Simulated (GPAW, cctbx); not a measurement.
# Bonding in CuPb2S2Br2 as X-rays see it

Aim: compute the bonding part of the density of CuPb2S2Br2, find which reflections carry it, and see how it biases an ordinary refinement.

The cell comes from substitution in a known structure type and wasn't matched to any measured phase. All numbers below are calculated.

### 1. Relax the structure

The density hangs on the geometry, so cell and atoms are relaxed first, with the symmetry held. The cutoff is set higher than for the density because stress converges slowly with plane waves.

Settings: GPAW 26.7.0, PBE, 570 eV, 3×3×3 k-points, Fermi–Dirac width 0.05 eV, BFGS to 0.03 eV/Å.

```text
cell
1.0
     0.000000000   -4.867000000    0.000000000
     4.867000000    0.000000000    0.000000000
    -2.433500000    2.433500000    8.225000000
Pb Br Cu S
2 2 1 2
Direct
0.633700000 0.633700000 0.267400000
0.366300000 0.366300000 0.732600000
0.250000000 0.750000000 0.500000000
0.750000000 0.250000000 0.500000000
0.000000000 0.000000000 0.000000000
0.000000000 0.500000000 0.000000000
0.500000000 0.000000000 0.000000000
```

```console
$ OMP_NUM_THREADS=1 mpirun -n 4 gpaw python run.py > gpaw.log
```

```text
BFGS:    0      -25.672333        1.032780
BFGS:    1      -25.705310        0.935281
BFGS:    2      -25.897543        0.388855
BFGS:    3      -25.915828        0.295659
...
BFGS:   12      -25.945133        0.070760
BFGS:   13      -25.946436        0.051976
BFGS:   14      -25.946901        0.021734
cell  4.8522 4.8522 8.5819  106.42 106.42 90.00
volume 185.199 A^3, largest force 0.023 eV/A, largest stress 0.03 GPa
```

After 14 steps the volume has changed by -4.9 % and the energy by -0.275 eV; the largest stress left is 0.03 GPa. It took 4.8 min on 4 cores of Arm Neoverse V2 (shared host), peak memory 1.4 GiB.

Relaxed structure: I4/mmm (no. 139), a = 4.8522 Å, b = 4.8522 Å, c = 15.7324 Å, α = 90.00°, β = 90.00°, γ = 90.00°.

| atom | mult. | x | y | z |
| --- | --- | --- | --- | --- |
| Pb1 | 4 | 1/2 | 1/2 | 0.1217 |
| Br1 | 4 | 1/2 | 0 | 1/4 |
| Cu1 | 2 | 0 | 0 | 0 |
| S1 | 4 | 1/2 | 0 | 0 |

### 2. Density and charge transfer

X-rays see the whole electron density, so the PAW density is rebuilt with its core regions. Subtracting spherical free atoms from the same code cancels the cores and leaves the deformation density Δρ, the part due to bonding.

Settings: PBE, 450 eV, 4×4×4 k-points, Fermi–Dirac width 0.05 eV; primitive cell of 7 atoms.

```console
$ OMP_NUM_THREADS=1 mpirun -n 4 gpaw python run.py > gpaw.log
```

```text
|iter:   1|       0s |  -28.421844 | +0.09 |       |
|iter:   2|       2s |  -27.257972 | -1.20 | -1.11 |
|iter:   3|       5s |  -25.841095 | -1.16 | -1.19 |
...
|iter:   9|      21s |  -25.681917c| -5.99 | -3.31 |
|iter:  10|      24s |  -25.681907c| -7.03 | -3.98 |
|iter:  11|      26s |  -25.681917c| -7.72c| -4.51c|
```

```text
gpts.py:43: UserWarning: Initial realspace grid (24,24,42) inconsistent with symmetries.
gpts.py:43: UserWarning: Initial realspace grid (24,24,42) inconsistent with symmetries.
gpts.py:43: UserWarning: Initial realspace grid (24,24,42) inconsistent with symmetries.
gpts.py:43: UserWarning: Initial realspace grid (24,24,42) inconsistent with symmetries.
gpts.py:70: UserWarning: Using symmetrized grid: (42,42,42).
gpts.py:70: UserWarning: Using symmetrized grid: (42,42,42).
gpts.py:70: UserWarning: Using symmetrized grid: (42,42,42).
gpts.py:70: UserWarning: Using symmetrized grid: (42,42,42).
grid (84, 84, 84)  electrons 295.000  moved by bonding 1.397 e
deformation density beyond 0.5 A of the nuclei: max 0.063, min -0.433 e/A^3
atom        x       y       z   Voronoi charge  moment
Pb1    0.6217  0.6217  0.2434      0.389       0.00
Pb2    0.3783  0.3783  0.7566      0.389       0.00
Br3    0.2500  0.7500  0.5000     -0.209       0.00
Br4    0.7500  0.2500  0.5000     -0.209       0.00
Cu5    0.0000  0.0000  0.0000      0.278       0.00
S 6    0.0000  0.5000  0.0000     -0.319       0.00
S 7    0.5000  0.0000  0.0000     -0.319       0.00
mean inner potential of superposed free atoms 14.585 V
total magnetic moment 0.000 muB
```

Deformation density in a plane through the shortest contact of the Cu atom at the origin, in 0.01 e/Å³ (clipped at ±99); x from -1.6 to 4.0 Å, y from 2.4 down to -2.4 Å:

```text
  0   3   5   1   .   .   4   4   2  -1  -2  -2  -2   0   3   5
  0   2   3  -1   .  -5   1   3   1  -1  -2  -2  -1   0   2   3
  0   1   2   2   2   2   2   1   0   0   0   0   0   0   1   2
  1   1   1   3   5   4   2   1   1   1   3   3   2   1   1   1
  2   2   0  -2  -8  -5  -1   1   2   2   4   5   2   2   2   0
  2   4  -2  -6   .  -4  -7   2   4  -1  -2   .  -3   2   4  -2
  2   5  -6 -55   .   . -22   2   6  -4   .   .  -6   2   5  -7
  2   4  -2  -6   .  -4  -7   2   4  -1  -2   .  -3   2   4  -2
  2   2   0  -2  -8  -5  -1   1   2   2   4   5   2   2   2   0
  1   1   1   3   5   4   2   1   1   1   3   3   2   1   1   1
  0   1   2   2   2   2   2   1   0   0   0   0   0   0   1   2
  0   2   3  -1   .  -5   1   3   1  -1  -2  -2  -1   0   2   3
  0   3   5   1   .   .   4   4   2  -1  -2  -2  -2   0   3   5
```

Atoms in or within 0.15 Å of the plane: Cu (0.0, 0.0), S (2.4, 0.0), S (0.0, 2.4), S (0.0, -2.4) Å. Dots mark points within about 0.45 Å of a nucleus; large values next to them are atomic features.

S gains most (-0.32 e) and Pb loses most (+0.39 e), which isn't the order of electronegativity: valence and coordination count too, and Voronoi cells cut space at the midplane whatever the atoms' sizes. Such charges fall far short of formal ones, since overlapping free atoms already put density on their neighbours. Along the shortest contact from the Cu atom at the map's origin, Cu–S at 2.43 Å, Δρ is +0.05 e/Å³ at the midpoint and highest, +0.06, 1.33 Å from Cu (points within 0.5 Å of a nucleus left out): a modest build-up. At the midpoints of other shortest contacts it is +0.01 (Pb–S, 3.09 Å) and +0.01 (Pb–Br, 3.16 Å) e/Å³. Point values carry grid noise of about 0.01 e/Å³. The run needed 11 iterations, 38 s.

### 3. From the density to structure factors

The Fourier components of Δρ, added to those of the free atoms, give the static X-ray structure factors; the Mott–Bethe relation turns them into the Fourier components V of the potential that fast electrons feel.

```text
static structure factors of the conventional cell: F in electrons, V (Mott-Bethe) in volts
   h  k  l      d  |F| table  |F| free   |F| DFT   change   |V| free  |V| DFT  change %
   0  0  2  7.8662     5.258     5.282     5.395    0.113     0.642    0.729     13.4
   1  0  1  4.6367   168.625   168.498   168.572    0.073     2.708    2.688     -0.7
   0  0  4  3.9331    70.563    70.398    68.776   -1.621     1.056    0.746    -29.4
   1  0  3  3.5615   248.474   248.159   247.718   -0.441     4.230    4.300      1.6
   1  1  0  3.4310   174.926   174.451   172.657   -1.794     1.100    1.361     23.8
   1  1  2  3.1449   131.559   131.344   130.888   -0.456     1.984    2.040      2.8
   1  0  5  2.6400   266.465   266.087   265.855   -0.231     4.013    4.033      0.5
   0  0  6  2.6221    54.225    54.491    54.852    0.362     0.348    0.317     -8.9
   1  1  4  2.5855   389.094   389.412   390.092    0.679     6.905    6.848     -0.8
   2  0  0  2.4261   476.463   476.208   476.419    0.211     8.288    8.273     -0.2
   2  0  2  2.3183     8.195     8.506     8.676    0.171     0.270    0.282      4.2
   2  1  1  2.1496   148.420   148.693   148.881    0.187     1.714    1.704     -0.6
   1  1  6  2.0833    74.963    74.602    74.486   -0.116     1.011    1.017      0.6
   2  0  4  2.0649    75.460    75.604    76.399    0.795     0.566    0.608      7.4
```

The largest X-ray change is -1.79 e on 110, 1.0 % of |F|. For electrons V goes as (Z − F)/g², so a change of F counts against Z − F, which is small at low angle and wherever the atoms' terms cancel: |V| of 004 moves by -29.4 % (1.06 to 0.75 V) against -2.3 % in |F|. The last three rows still change by up to 0.80 e; the table stops while the angles are still low. The tabulated Hartree–Fock atoms differ from the free DFT atoms by up to 0.47 e, so the choice of reference atom matters too.

### 4. Which functional?

The same geometry is run with other functionals, to see whether the bonding signal is larger than the spread between approximations. Free atoms are LDA for LDA and PBE otherwise. Any other changed setting is in the row's label.

| run | ΔF 110 (e) | ΔF 004 (e) | ΔF 114 (e) | q(S) (e) | moved (e) | time |
| --- | --- | --- | --- | --- | --- | --- |
| PBE | -1.794 | -1.621 | +0.679 | -0.319 | 1.397 | 38 s |
| LDA | -1.634 | -1.444 | +0.563 | -0.293 | 1.281 | 36 s |
| RPBE | -1.883 | -1.739 | +0.732 | -0.337 | 1.529 | 38 s |

At the base's settings ΔF(110) spans -1.883 to -1.634 e, a spread of 14 % of the PBE value; over the three listed reflections the spread is at most 25 %, so sign and size hold across the functionals. Times are from shared hosts.

### 5. Refining ordinary atoms against data with bonding

Routine crystallography fits spherical atoms. To see the bias, intensities are simulated from tabulated atoms plus the DFT change ΔF, so that bonding alone can misfit (6182 reflections of the full sphere, merged to the counts below, to 0.5 Å, 0.5 % proportional noise plus counting noise, assumed isotropic U as listed, Δρ smeared by the mean U) and refined with cctbx over different ranges.

```
                    range  data      R1  GooF  U Pb1 (true 0.0055)  U Br1 (true 0.0076)  U Cu1 (true 0.0082)  U S1 (true 0.0099)  largest shift (Å)  Δρ max, min (e/Å³)
                 all data   505  0.0030  0.99               0.0055               0.0076               0.0082              0.0099             0.0000         0.34, -0.44
 low resolution, d > 0.84   125  0.0027  1.24               0.0055               0.0076               0.0082              0.0099             0.0002         0.16, -0.16
     high order, d < 0.75   333  0.0032  0.90               0.0055               0.0076               0.0082              0.0098             0.0000         0.21, -0.43
occupancies free, d > 0.7   202  0.0027  1.12               0.0055               0.0076               0.0080              0.0096             0.0000         0.22, -0.18
```

With all data GooF is 0.99, so at this noise the bonding hardly shows; the top residual peak lies 0.56 Å from Pb and 2.78 Å from S. No U is off by more than 3 s.u. at low resolution. With Pb1 held at 1 and the scale free, the other occupancies refine to Br1 0.999(0.001), Cu1 0.996(0.002) and S1 0.995(0.003), within three s.u. of full.

### 6. Answer

Bonding moves 1.40 e in the primitive cell of CuPb2S2Br2 and changes the structure factors of the conventional cell in the table above by at most 1.79 e (110, 1.0 %), and among reflections above 2 % of the strongest by up to 2.3 % (004). The shortest bond, Cu–S, has Δρ = +0.05 e/Å³ at its midpoint. At the base's settings ΔF(110) spans -1.883 to -1.634 e, a spread of 14 % of the PBE value; over the three listed reflections the spread is at most 25 %, so sign and size hold across the functionals. With all data GooF is 0.99, so at this noise the bonding hardly shows. Limits: static density, frozen cores, no spin–orbit coupling; no Hubbard U on Cu.

[Outputs are excerpts: Python notices, other lines and further rows are left out; steps that failed or that the build refused (PBEsol, TPSS) are not shown.]

[Logs are printed without paths, hosts, clocks, repeated set-up lines and the standing remarks that a program may print on its own settings, such as how far it seeks lower states.]
